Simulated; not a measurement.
# Cr2W in the C11b ordering: electron–phonon coupling and resistivity

Wanted: the electron–phonon coupling λ, α²F(ω) and the phonon-limited resistivity of Cr2W in the C11b ordering, on meshes from cheap to dear.

Calculated with an electronic-structure code; DFT PBEsol, scalar-relativistic, plane waves, PAW.

The structure was built from a prototype and need not be the compound's stable phase.

### Step 1. Starting point

Symmetry: I4/mmm, No. 139, tetragonal system. Conventional cell: a = 2.979 Å, b = 2.979 Å, c = 8.938 Å, α = 90.00°, β = 90.00°, γ = 90.00°. Nearest to W lie 8 Cr at 2.58 Å. Cr has 4 W at 2.58 Å and 4 Cr at 2.58 Å nearest. Farther neighbours are not listed.

Coordinates:

```cif
data_structure
_symmetry_space_group_name_H-M 'I4/mmm'
_symmetry_Int_Tables_number 139
_cell_length_a 2.9792
_cell_length_b 2.9792
_cell_length_c 8.9377
_cell_angle_alpha 90.000
_cell_angle_beta 90.000
_cell_angle_gamma 90.000
_cell_volume 79.33
loop_
_atom_site_label
_atom_site_type_symbol
_atom_site_symmetry_multiplicity
_atom_site_Wyckoff_symbol
_atom_site_fract_x
_atom_site_fract_y
_atom_site_fract_z
_atom_site_occupancy
W1 W 2 a 0.00000 0.00000 0.00000 1
Cr1 Cr 4 e 0.00000 0.00000 0.33333 1
```

### Step 2. Quick single point

A single point on a coarse mesh shows the starting pressure, whether the crystal is a metal and what a step costs.

input.yaml reads:

```yaml
crystal:
  lattice:
    - [2.97924, 0.0, 0.0]
    - [0.0, 2.97924, 0.0]
    - [1.48962, 1.48962, 4.46886]
  atoms:
    - { symbol: W, position: [0.0, 0.0, 0.0] }
    - { symbol: Cr, position: [0.66666667, 0.66666667, 0.66666667], spin: 1.0 }
    - { symbol: Cr, position: [0.33333333, 0.33333333, 0.33333333], spin: 1.0 }
kpoints:
  mp_grid: { grid: [6, 6, 6] }
hamiltonian:
  xc: pbesol
scf:
  occupations: { method: gaussian, width: 0.1 }
  lower_state_search: "off"
output:
  forces: true
  stress: true
  eigenvalues: true
  populations: true
magnetization:
  spin_polarized: true
```

Command:

```bash
dft run input.yaml --threads 4 --pin off --max-ram 8192MiB --backend cpu --events-out ev --progress --plain --runs-dir out
```

Numbers of over 12 decimals in the logs are rounded to 6 here.

What it wrote:

```text
[the first part of the log is left out]
  E_nonlocal   = 162.479500
  E_hartree    = 1287.683753
  E_xc         = -543.184495
  E_vxc        = -594.768864  (∫ρ·V_xc dr)
  E_paw        = -10769.420547  (= ΣΔE_a)
  E_vpaw       = -603.283010  (= ΣTr[D̂ρ^β])
  E_aug_tail   = 0.000620  (compensation charges beyond the density's cutoff)
  E_ewald      = -5171.345517
  E_core_change = 0.541791  (= ΣΔE_core)
  E_smearing   = -0.013577  (= −TS)
  E_closure    = -0.000000  (closes the sum)
  Σ components = -16954.694708   (vs F -16954.694708, Δ=0.00e0)
--- Forces (eV/Å), atoms counted from 1 ---
  atom   1  W     -0.00000000    -0.00000000     0.00000000
  atom   2  Cr     0.00000000     0.00000000    -0.78061108
  atom   3  Cr     0.00000000     0.00000000     0.78061108
  max |Σ_I F_I| component: 1.97e-31 eV/Å
--- Stress (GPa, compression-positive) ---
       -8.119008       0.000000       0.000000
        0.000000      -8.119008       0.000000
        0.000000       0.000000      -9.354491
  P = ⅓ Tr σ = -8.5308 GPa (-85.308 kbar)
--- Band table (eV; the first three rows and the last of 60) ---
  k-point 0 ↑: bands = ["-53.6432", "-51.4367", "-51.3333", "-22.9998", "-22.9105", "-22.9105", "-22.7530", "-22.7136", "-22.7136", "-17.9102", "-17.7095", "-17.7095", "11.5584", "15.6471", "15.9335", "17.0610", "17.2402", "19.1771", "19.1771", "19.1791", "20.4060", "20.4060", "21.2440", "21.3035", "21.3489", "21.3489", "21.4200"]
  k-point 1 ↑: bands = ["-53.6430", "-51.4374", "-51.3330", "-22.9892", "-22.9150", "-22.9150", "-22.7600", "-22.7091", "-22.7091", "-17.9160", "-17.7092", "-17.7092", "11.8165", "15.4490", "15.6636", "16.7308", "17.7163", "19.1616", "19.1616", "19.2746", "19.9605", "19.9605", "21.0307", "21.1966", "21.3254", "22.0139", "22.0139"]
  k-point 2 ↑: bands = ["-53.6424", "-51.4386", "-51.3325", "-22.9653", "-22.9235", "-22.9235", "-22.7765", "-22.7006", "-22.7006", "-17.9276", "-17.7088", "-17.7088", "12.5082", "15.0230", "15.3282", "15.8961", "18.6382", "19.1486", "19.1486", "19.4844", "19.4844", "19.5451", "20.5628", "20.5750", "21.3799", "23.0038", "23.0038"]
  k-point 29 ↓: bands = ["-53.5954", "-51.3722", "-51.3672", "-23.0774", "-23.0616", "-22.8762", "-22.8184", "-22.7726", "-22.7561", "-18.0613", "-18.0612", "-17.8601", "15.0989", "16.0070", "16.8193", "17.0241", "17.7932", "17.9097", "18.1043", "19.4646", "20.4437", "21.1613", "21.2339", "21.2570", "21.2885", "23.1298", "24.3730"]
--- Löwdin populations: 3 sites ---
  site symbol       q [e]    m [muB]
     0      W     13.7813     0.0000
     1     Cr     13.9438     0.0000
     2     Cr     13.9438     0.0000
  spilling = 0.007885 (of n_electrons = 42.000000)
```

Wall time 2.8 s (4 threads of Intel Xeon Platinum 8375C at 2.90GHz (Ice Lake), shared host); peak memory 0.42 GiB.

This step gave:

```
pressure          : -8.531 GPa
volume per atom   : 13.22 Å³
metallic on mesh  : yes
gap on the k-mesh : 0 eV
```

The start is at -8.5 GPa on this mesh and has no gap.

### Step 3. Rough relaxation

The start is far from rest, so a relaxation with loose thresholds does the first part.

input.yaml reads:

```yaml
crystal:
  lattice:
    - [2.97924, 0.0, 0.0]
    - [0.0, 2.97924, 0.0]
    - [1.48962, 1.48962, 4.46886]
  atoms:
    - { symbol: W, position: [0.0, 0.0, 0.0] }
    - { symbol: Cr, position: [0.66666667, 0.66666667, 0.66666667] }
    - { symbol: Cr, position: [0.33333333, 0.33333333, 0.33333333] }
kpoints:
  mp_grid: { grid: [8, 8, 8] }
hamiltonian:
  xc: pbesol
scf:
  occupations: { method: gaussian, width: 0.1 }
output:
  forces: true
  stress: true
  eigenvalues: true
relax:
  adjacent_minimum: "off"
  f_tol: 0.05
  max_steps: 80
  cell: { stress_tol: 0.5 }
```

What it wrote:

```text
[...]
Crystal: 3 atoms, lattice volume = 39.665 Å³
Basis set: ecut = 420 eV, 747 PW (Γ), exchange–correlation on 40×40×72 points (8 copies of the dense FFT grid, shifted against one another)
Bands: 26, of which v1, the nominal top of the filled ones, is band 21 counted from 1 (20 counted from 0)
Symmetry: 16 space group operations
[...]
k-points: 59 of 512
[...]
SCF iter   1: F=—  HF=-16954.688267 eV  |F-HF|=—  |Δ(HF+E_count)|=         —  Δρ=1.62e-2  dr2=9.64e-2  ethr=1.77e-3  ⟨swp⟩=4.6  Hψ=5356  notcnv=0
[...]
SCF iter   6: F=-16954.677721 eV  HF=-16954.677721 eV  |F-HF|=3.33e-8  |Δ(HF+E_count)|=   6.17e-8  Δρ=1.30e-5  dr2=5.48e-8  ethr=2.38e-10  ⟨swp⟩=5.8  Hψ=5209  notcnv=0
SCF 1 converged in 6 iterations: F = -16954.677721 eV  dr2 = 5.48e-8
[...]
relax step   1: F+E_penalty+E_count = -16954.67772087 eV  Δ(F+E_penalty+E_count) = +0.000e0 eV  max|allowed force component| = 8.006e-1 eV/Å  Δτ_max = 0.0000 Å  P = -8.456 GPa  Ω = 39.665 Å³  (6 SCF iters, dr2 threshold 1.00e-7 eV, accepted)
Crystal: 3 atoms, lattice volume = 37.782 Å³
Basis set: ecut = 420 eV, 715 PW (Γ), exchange–correlation on 40×40×72 points (8 copies of the dense FFT grid, shifted against one another)
[...]
iter 1 solved again at ethr=4.40e-5 eV; its pass at ethr=3.10e-3 eV (dr2=1.85e-2 eV) is discarded
[...]
SCF iter   6: F=-16954.738592 eV  HF=-16954.738592 eV  |F-HF|=2.68e-7  |Δ(HF+E_count)|=   6.96e-7  Δρ=2.93e-5  dr2=2.85e-7  ethr=7.14e-10  ⟨swp⟩=3.3  Hψ=5838  notcnv=0
SCF 2 converged in 6 iterations: F = -16954.738592 eV  dr2 = 2.85e-7
relax step   2: F+E_penalty+E_count = -16954.73859192 eV  Δ(F+E_penalty+E_count) = -6.087e-2 eV  max|allowed force component| = 1.055e-1 eV/Å  Δτ_max = 0.0387 Å  P = +4.085 GPa  Ω = 37.782 Å³  energy of the carried Pulay correction = +8.965e-4 eV  (6 SCF iters, dr2 threshold 3.00e-7 eV, accepted)
Crystal: 3 atoms, lattice volume = 38.124 Å³
[...]
SCF iter   6: F=-16954.753794 eV  HF=-16954.753794 eV  |F-HF|=6.61e-8  |Δ(HF+E_count)|=   1.07e-7  Δρ=1.46e-5  dr2=7.71e-8  ethr=7.14e-10  ⟨swp⟩=5.4  Hψ=5926  notcnv=0
SCF 3 converged in 6 iterations: F = -16954.753794 eV  dr2 = 7.71e-8
relax step   3: F+E_penalty+E_count = -16954.75379367 eV  Δ(F+E_penalty+E_count) = -1.520e-2 eV  max|allowed force component| = 9.029e-2 eV/Å  Δτ_max = 0.0044 Å  P = +1.324 GPa  Ω = 38.124 Å³  energy of the carried Pulay correction = +7.304e-4 eV  (6 SCF iters, dr2 threshold 3.00e-7 eV, accepted)
[...]
relax step   4: F+E_penalty+E_count = -16954.75619366 eV  Δ(F+E_penalty+E_count) = -2.400e-3 eV  max|allowed force component| = 1.020e-1 eV/Å  Δτ_max = 0.0061 Å  P = -0.640 GPa  Ω = 38.355 Å³  energy of the carried Pulay correction = +6.190e-4 eV  (6 SCF iters, dr2 threshold 3.00e-7 eV, accepted)
[...]
relax step   5: F+E_penalty+E_count = -16954.75680182 eV  Δ(F+E_penalty+E_count) = -6.082e-4 eV  max|allowed force component| = 3.131e-3 eV/Å  Δτ_max = 0.0040 Å  P = +0.024 GPa  Ω = 38.279 Å³  energy of the carried Pulay correction = +6.557e-4 eV  (6 SCF iters, dr2 threshold 3.00e-7 eV, accepted)
[...]
SCF iter   6: F=-16954.756249 eV  HF=-16954.756249 eV  |F-HF|=7.28e-12  |Δ(HF+E_count)|=  1.09e-11  Δρ=3.15e-8  dr2=3.90e-13  ethr=1.00e-12  ⟨swp⟩=1.7  Hψ=3444  notcnv=0
SCF 6 converged in 6 iterations: F = -16954.756249 eV  dr2 = 3.90e-13
relax step   6: F+E_penalty+E_count = -16954.75624899 eV  Δ(F+E_penalty+E_count) = +5.528e-4 eV  max|allowed force component| = 2.910e-3 eV/Å  Δτ_max = 0.0000 Å  P = +0.009 GPa  Ω = 38.279 Å³  stress off target by 1.30e-2 GPa  SCF on the basis re-selected at this cell (its energy is not comparable with the rows above)  (6 SCF iters)
basis re-selected at this cell: Δ(F+E_penalty+E_count) = +5.528e-4 eV, ΔP = -0.014 GPa vs the last step (what re-selecting the basis moved, of the pressure what is left beyond the Pulay correction that the steps carried, after the strain that the cell walked since its last selection, with what the two solves' SCF thresholds leave and, on support functions, any second-order correction that the steps lacked; it is no m [...]
SCF converged after 6 iterations
Free energy (F): -16954.756249 eV
[...]
Internal energy: -16954.745726 eV  (E = F + TS)
E sigma→0 (E₀):  -16954.750988 eV
Entropy (-TS):   -0.010523 eV (-3.508 meV/atom)
Fermi energy:    20.986370 eV
[...]
--- Forces (eV/Å), atoms counted from 1 ---
  atom   1  W     -0.00000000    -0.00000000     0.00000000
  atom   2  Cr    -0.00000000     0.00000000     0.00291024
  atom   3  Cr     0.00000000     0.00000000    -0.00291024
  max |Σ_I F_I| component: 3.16e-30 eV/Å
--- Stress (GPa, compression-positive) ---
        0.007246       0.000000       0.000000
        0.000000       0.007246       0.000000
        0.000000       0.000000       0.012961
  P = ⅓ Tr σ = 0.0092 GPa (0.092 kbar)
--- Band table (eV; the first three rows and the last of 59) ---
  k-point 0: bands = [... 17 lower, 19.9174, 20.0065, 20.0065, 21.2669, 21.2669, 22.1857, 22.1857, 22.2255, ... 1 higher]
  k-point 1: bands = [... 17 lower, 19.9709, 19.9924, 19.9924, 20.9255, 20.9255, 22.1588, 22.1896, 22.2463, ... 1 higher]
  k-point 2: bands = [... 17 lower, 19.9601, 19.9601, 20.1232, 20.4873, 20.4873, 21.7977, 21.8264, 22.2872, ... 1 higher]
  k-point 58: bands = [... 17 lower, 18.7840, 18.7840, 20.7872, 20.7872, 21.9678, 22.1364, 22.1421, 22.1686, ... 1 higher]
--- Relaxed structure (5 steps of the walk, 5 accepted, 1 SCFs on fresh bases) ---
  F+E_penalty+E_count = -16954.75624899 eV   max|allowed force component| = 2.910e-3 eV/Å   (the final SCF, on the basis selected at the relaxed cell)
  cell:  # Å, volume = 38.2790 Å³
    - [2.950067, 0, 0.0]
    - [0, 2.950067, 0.0]
    - [1.475034, 1.475034, 4.398421]
  atoms:
    - { symbol: W, position: [-2.5878687569376573e-19, -2.587868756950125e-19, 5.175737513897823e-19] }
    - { symbol: Cr, position: [0.671719, 0.671719, 0.656563] }
    - { symbol: Cr, position: [0.328281, 0.328281, 0.343437] }
```

Elapsed: 4.8 s, on 4 threads; peak memory 0.46 GiB; 17 s of CPU time.

Relaxation path:

```
step  energy less that of the first step (eV)  largest force component (eV/Å)  pressure (GPa)  volume (Å³)
   1                                   0.0000                          0.8006           -8.46        39.67
   2                                  -0.0609                          0.1055            4.09        37.78
   3                                  -0.0761                          0.0903            1.32        38.12
   4                                  -0.0785                          0.1020           -0.64        38.36
   5                                  -0.0791                          0.0031            0.02        38.28
  6*                                  -0.0785                          0.0029            0.01        38.28
```

Relaxation steps marked * repeat the geometry before them on a plane-wave basis chosen anew for their cell, so energy and pressure can jump there.

Forces are held to the 16 operations that the run works with; a distortion that breaks them can't arise in this run.

```
conventional cell, symmetrised  before  after  change
                         a (Å)   2.979  2.950  -1.0 %
                         b (Å)   2.979  2.950  -1.0 %
                         c (Å)   8.938  8.797  -1.6 %
              volume (Å³/atom)   13.22  12.76  -3.5 %
```

The atoms that moved most (Å, as changes of fractional coordinates times the final cell):

```
atom     dx     dy      dz  length
 Cr3  0.000  0.000   0.044   0.044
 Cr2  0.000  0.000  -0.044   0.044
```

Final coordinates:

```cif
data_structure
_symmetry_space_group_name_H-M 'P 1'
_symmetry_Int_Tables_number 1
_cell_length_a 2.9501
_cell_length_b 2.9501
_cell_length_c 4.8680
_cell_angle_alpha 72.362
_cell_angle_beta 72.362
_cell_angle_gamma 90.000
_cell_volume 38.28
loop_
_atom_site_label
_atom_site_type_symbol
_atom_site_fract_x
_atom_site_fract_y
_atom_site_fract_z
_atom_site_occupancy
W1 W 0.00000 0.00000 0.00000 1
Cr2 Cr 0.67172 0.67172 0.65656 1
Cr3 Cr 0.32828 0.32828 0.34344 1
```

This step gave:

| Property | Result |
| --- | --- |
| pressure | 0.009151 GPa |
| volume per atom | 12.76 Å³ |

The largest force is now 0.0029 eV/Å and the largest stress component 0.013 GPa.

### Step 4. Relaxation

The structure is brought to rest under this functional.

input.yaml, the sections that differ from step 3:

```yaml
crystal:
  lattice:
    - [2.9500670104, 0.0, 0.0]
    - [0.0, 2.9500670104, 0.0]
    - [1.4750335052, 1.4750335052, 4.3984208226]
  atoms:
    - { symbol: W, position: [0.0, 0.0, 0.0] }
    - { symbol: Cr, position: [0.6717185386, 0.6717185386, 0.6565629229] }
    - { symbol: Cr, position: [0.3282814614, 0.3282814614, 0.3434370771] }
kpoints:
  mp_grid: { grid: [10, 10, 10] }
relax:
  adjacent_minimum: "off"
  f_tol: 0.005
  max_steps: 80
  cell: { stress_tol: 0.05 }
# hamiltonian, scf, output: as in step 3
```

What it wrote:

```text
[the first part of the log is left out]
  E_paw        = -10770.141441  (= ΣΔE_a)
  E_vpaw       = -604.473137  (= ΣTr[D̂ρ^β])
  E_aug_tail   = 0.000721  (compensation charges beyond the density's cutoff)
  E_ewald      = -5230.810298
  E_core_change = 0.541791  (= ΣΔE_core)
  E_smearing   = -0.009021  (= −TS)
  E_closure    = 0.000000  (closes the sum)
  Σ components = -16954.755840   (vs F -16954.755840, Δ=0.00e0)
--- Forces (eV/Å), atoms counted from 1 ---
  atom   1  W     -0.00000000    -0.00000000     0.00000000
[...]
0.000000      -0.004436       0.000000
        0.000000       0.000000      -0.011094
  P = ⅓ Tr σ = -0.0067 GPa (-0.067 kbar)
--- Band table (eV; the first three rows and the last of 102) ---
[...]
--- Relaxed structure (3 steps of the walk, 2 accepted, 1 SCFs on fresh bases) ---
[...]
cell:  # Å, volume = 38.2655 Å³
    - [2.948022, 0, 0.0]
    - [0, 2.948022, 0.0]
    - [1.474011, 1.474011, 4.402976]
  atoms:
    - { symbol: W, position: [0, 0, 0.0] }
    - { symbol: Cr, position: [0.671661, 0.671661, 0.656677] }
    - { symbol: Cr, position: [0.328339, 0.328339, 0.343323] }
```

Elapsed: 4.9 s, on 4 threads; peak memory 0.5 GiB.

Relaxation path:

```
step  energy less that of the first step (eV)  largest force component (eV/Å)  pressure (GPa)  volume (Å³)
   1                                   0.0000                          0.0227           -0.12        38.28
   2                                   0.0000                          0.0166            0.10        38.25
   3                                  -0.0001                          0.0031           -0.01        38.27
   4                                  -0.0001                          0.0031           -0.01        38.27
```

The log counts 1 steps on a newly chosen plane-wave basis, not all of them marked here; energy and pressure can jump at such steps. Relaxation step 2 was tried and not accepted.

```
conventional cell, symmetrised  before  after  change
                         a (Å)   2.950  2.948  -0.1 %
                         b (Å)   2.950  2.948  -0.1 %
                         c (Å)   8.797  8.806  +0.1 %
              volume (Å³/atom)   12.76  12.76  -0.0 %
```

The relaxed structure:

```xyz
3
Lattice="2.9480 0.0000 0.0000 0.0000 2.9480 0.0000 1.4740 1.4740 4.4030" Properties=species:S:1:pos:R:3 pbc="T T T"
W     0.0000    0.0000    0.0000
Cr    2.9480    2.9480    2.8913
Cr    1.4740    1.4740    1.5116
```

This step gave:

```
pressure : -0.006655 GPa
```

The largest force is now 0.0031 eV/Å and the largest stress component 0.011 GPa.

### Step 5. Relaxing tightly for phonons

Phonons are second derivatives about the minimum, so the remaining forces must be small: the thresholds are tightened.

input.yaml, the sections that differ from step 4:

```yaml
crystal:
  lattice:
    - [2.9480221376, 0.0, 0.0]
    - [0.0, 2.9480221376, 0.0]
    - [1.4740110688, 1.4740110688, 4.4029755923]
  atoms:
    - { symbol: W, position: [0.0, 0.0, 0.0] }
    - { symbol: Cr, position: [0.671661332, 0.671661332, 0.6566773361] }
    - { symbol: Cr, position: [0.328338668, 0.328338668, 0.3433226639] }
scf:
  occupations: { method: methfessel_paxton, width: 0.2 }
relax:
  adjacent_minimum: "off"
  f_tol: 0.001
  max_steps: 60
  cell: { stress_tol: 0.01 }
# kpoints, hamiltonian, output: as in step 4
```

What it wrote:

```text
[the first part of the log is left out]
  E_paw        = -10770.124934  (= ΣΔE_a)
  E_vpaw       = -604.446117  (= ΣTr[D̂ρ^β])
  E_aug_tail   = 0.000721  (compensation charges beyond the density's cutoff)
  E_ewald      = -5230.814718
  E_core_change = 0.541791  (= ΣΔE_core)
  E_smearing   = 0.002074  (= −TS)
  E_closure    = 0.000000  (closes the sum)
  Σ components = -16954.750445   (vs F -16954.750445, Δ=0.00e0)
--- Forces (eV/Å), atoms counted from 1 ---
  atom   1  W     -0.00000000     0.00000000     0.00000000
[...]
-0.000000      -0.001759      -0.000000
        0.000000      -0.000000       0.000175
  P = ⅓ Tr σ = -0.0011 GPa (-0.011 kbar)
--- Band table (eV; the first three rows and the last of 102) ---
[...]
--- Relaxed structure (3 steps of the walk, 2 accepted, 1 SCFs on fresh bases) ---
[...]
cell:  # Å, volume = 38.2654 Å³
    - [2.948288, 0, 0]
    - [0, 2.948288, 0]
    - [1.474144, 1.474144, 4.402163]
  atoms:
    - { symbol: W, position: [0, 0, 0] }
    - { symbol: Cr, position: [0.671665, 0.671665, 0.656669] }
    - { symbol: Cr, position: [0.328335, 0.328335, 0.343331] }
```

The job ended after 4.6 s (4 threads; peak memory 0.5 GiB).

Little changed from the start: no atom moved by 0.005 Å and no cell edge by 0.1 %.

Numbers from this step:

```yaml
pressure: -0.001114 GPa
```

The largest force is now 1.3e-4 eV/Å and the largest stress component 0.0018 GPa, small enough for phonons.

(Part 1 of 5 ends here.)

[Logs are printed without paths, hosts, clocks, repeated set-up lines and the standing remarks that a program may print on its own settings, such as how far it seeks lower states.]

[Hosts, paths, dates, database ids (printed as entryN), source tags and the programs' standing remarks are cut or masked in the printed files.]
